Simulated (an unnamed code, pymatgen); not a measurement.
# Simulating diffraction from CoAgS₂

Aim: the powder lines of CoAgS2, from the structure by a short script. A made-up structure: cell and coordinates come from a PBE relaxation of a made-up starting structure.

Library: pymatgen 2026.9.24; kinematic powder X-ray diffraction, neutral independent atoms without anomalous dispersion, Lorentz-polarisation factor of an unpolarised beam without monochromator. For the neutron runs: kinematic powder neutron diffraction, constant wavelength, bound coherent scattering lengths of natural elements, Lorentz factor 1/(sin² θ cos θ), nuclear scattering alone.

## Run 1: Co Kα (mean) X-rays, λ = 1.79026 Å

File POSCAR:

```
sample
1.0
    3.3473482400     0.0000000000     0.0000000000
    0.0000000000     3.6940185800     0.0000000000
    0.0000000000     0.0000000000     6.2388588200
Ag Co S
1 1 2
Direct
0.00000000 0.00000000 0.00000000
0.50000000 0.50000000 0.50000000
0.00000000 0.50000000 0.72652000
0.00000000 0.50000000 0.27348000
```

run.py:

```python
from pymatgen.analysis.diffraction.xrd import XRDCalculator
from pymatgen.core import Structure

s = Structure.from_file("POSCAR")
print(s.composition.formula, "|", len(s), "sites | density %.3f g/cm^3" % s.density)
calc = XRDCalculator(wavelength="CoKa")
pat = calc.get_pattern(s, two_theta_range=(0, 70))
rows = sorted(zip(pat.y, pat.x, pat.d_hkls, pat.hkls), key=lambda r: -r[0])[:25]
print("the strongest lines\n     I   2theta       d  hkl")
for i, tt, d, hkls in rows:
    print("%6.1f %8.3f %7.4f  " % (i, tt, d) + " ".join("(" + " ".join(map(str, h["hkl"])) + ")x%d" % h["multiplicity"] for h in hkls))
```

```console
$ python run.py
```

```text
Co1 Ag1 S2 | 4 sites | density 4.971 g/cm^3
the strongest lines
     I   2theta       d  hkl
 100.0   32.713  3.1786  (0 1 1)x4
  73.6   54.910  1.9415  (1 1 2)x8
  64.9   35.333  2.9496  (1 0 1)x4
  23.6   31.021  3.3473  (1 0 0)x2
  19.6   60.893  1.7665  (1 0 3)x4
  17.4   69.753  1.5654  (1 2 1)x8
  17.3   42.308  2.4805  (1 1 0)x4
  16.8   33.351  3.1194  (0 0 2)x2
  16.3   44.120  2.3833  (0 1 2)x4
  15.9   57.977  1.8470  (0 2 0)x2
  11.5   59.201  1.8122  (0 1 3)x4
  11.3   64.665  1.6737  (2 0 0)x2
  10.7   16.498  6.2389  (0 0 1)x2
   8.3   45.704  2.3050  (1 1 1)x8
   4.7   67.218  1.6172  (1 2 0)x4
   4.4   68.557  1.5893  (0 2 2)x4
   2.5   50.990  2.0796  (0 0 3)x2
   0.9   28.047  3.6940  (0 1 0)x2
   0.8   60.720  1.7710  (0 2 1)x4
   0.6   67.248  1.6165  (2 0 1)x4
   0.4   68.346  1.5936  (1 1 3)x8
   0.1   46.188  2.2821  (1 0 2)x4
```

Time and hardware: 0.91 s on 4 threads of AMD EPYC 9B45 (Zen 5), on a shared host, peak memory 0.21 GiB.

22 lines are printed; the strongest is 011 at 32.71° (d = 3.179 Å).

## Run 2: neutrons of λ = 1.5402 Å

run.py:

```python
from pymatgen.analysis.diffraction.neutron import NDCalculator
from pymatgen.core import Lattice, Structure

s = Structure.from_spacegroup(
    "Pmmm", Lattice.orthorhombic(3.34735, 3.69402, 6.23886),
    ["Ag", "Co", "S"],
    [[0, 0, 0],
     [0.5, 0.5, 0.5],
     [0, 0.5, 0.72652]], tol=1e-3)
print(s.composition.formula, "|", len(s), "sites | density %.3f g/cm^3" % s.density)
calc = NDCalculator(wavelength=1.5402, debye_waller_factors={"Ag": 0.61, "Co": 0.8, "S": 0.9})
pat = calc.get_pattern(s, two_theta_range=(10, 65))
rows = sorted(zip(pat.y, pat.x, pat.d_hkls, pat.hkls), key=lambda r: -r[0])[:25]
print("the strongest lines\n     I   2theta       d  hkl")
for i, tt, d, hkls in rows:
    print("%6.1f %8.3f %7.4f  " % (i, tt, d) + " ".join("(" + " ".join(map(str, h["hkl"])) + ")x%d" % h["multiplicity"] for h in hkls))
```

```console
$ python run.py
```

```text
Co1 Ag1 S2 | 4 sites | density 4.971 g/cm^3
the strongest lines
     I   2theta       d  hkl
 100.0   46.738  1.9415  (1 1 2)x8
  60.4   28.042  3.1786  (0 1 1)x4
  34.9   30.269  2.9496  (1 0 1)x4
  32.5   26.602  3.3474  (1 0 0)x2
  31.1   37.703  2.3833  (0 1 2)x4
  26.3   62.666  1.4809  (2 1 1)x8
  25.5   51.692  1.7665  (1 0 3)x4
  23.4   49.284  1.8470  (0 2 0)x2
  19.9   58.937  1.5654  (1 2 1)x8
  19.2   54.790  1.6737  (2 0 0)x2
  15.1   56.876  1.6172  (1 2 0)x4
  14.5   59.174  1.5597  (0 0 4)x2
  13.7   39.036  2.3050  (1 1 1)x8
   9.2   14.181  6.2389  (0 0 1)x2
   8.3   50.296  1.8122  (0 1 3)x4
   5.2   43.469  2.0796  (0 0 3)x2
   3.3   36.175  2.4805  (1 1 0)x4
   3.1   28.585  3.1194  (0 0 2)x2
   2.4   24.066  3.6940  (0 1 0)x2
   1.7   57.966  1.5893  (0 2 2)x4
   1.6   51.549  1.7710  (0 2 1)x4
   1.5   62.956  1.4748  (2 0 2)x4
   1.3   39.444  2.2821  (1 0 2)x4
   1.3   56.900  1.6165  (2 0 1)x4
   0.9   64.877  1.4357  (1 2 2)x8
```

Run time: 0.79 s on 4 threads of AMD EPYC 9B45 (Zen 5), on a shared host, peak memory 0.21 GiB.

25 lines are printed; the strongest is 112 at 46.74° (d = 1.942 Å).

**Reading.** The cell of run 1 is orthorhombic, Pmmm. In the true structure no condition holds for general hkl: the lattice is primitive. The space group sets no further condition on zones or rows. Absences alone leave P222, P2mm, Pm2m, Pmm2 and Pmmm; intensities must choose among them.

[Logs are printed without paths, hosts, clocks, repeated set-up lines and the standing remarks that a program may print on its own settings, such as how far it seeks lower states.]

[A formula made up here can match a known compound.]
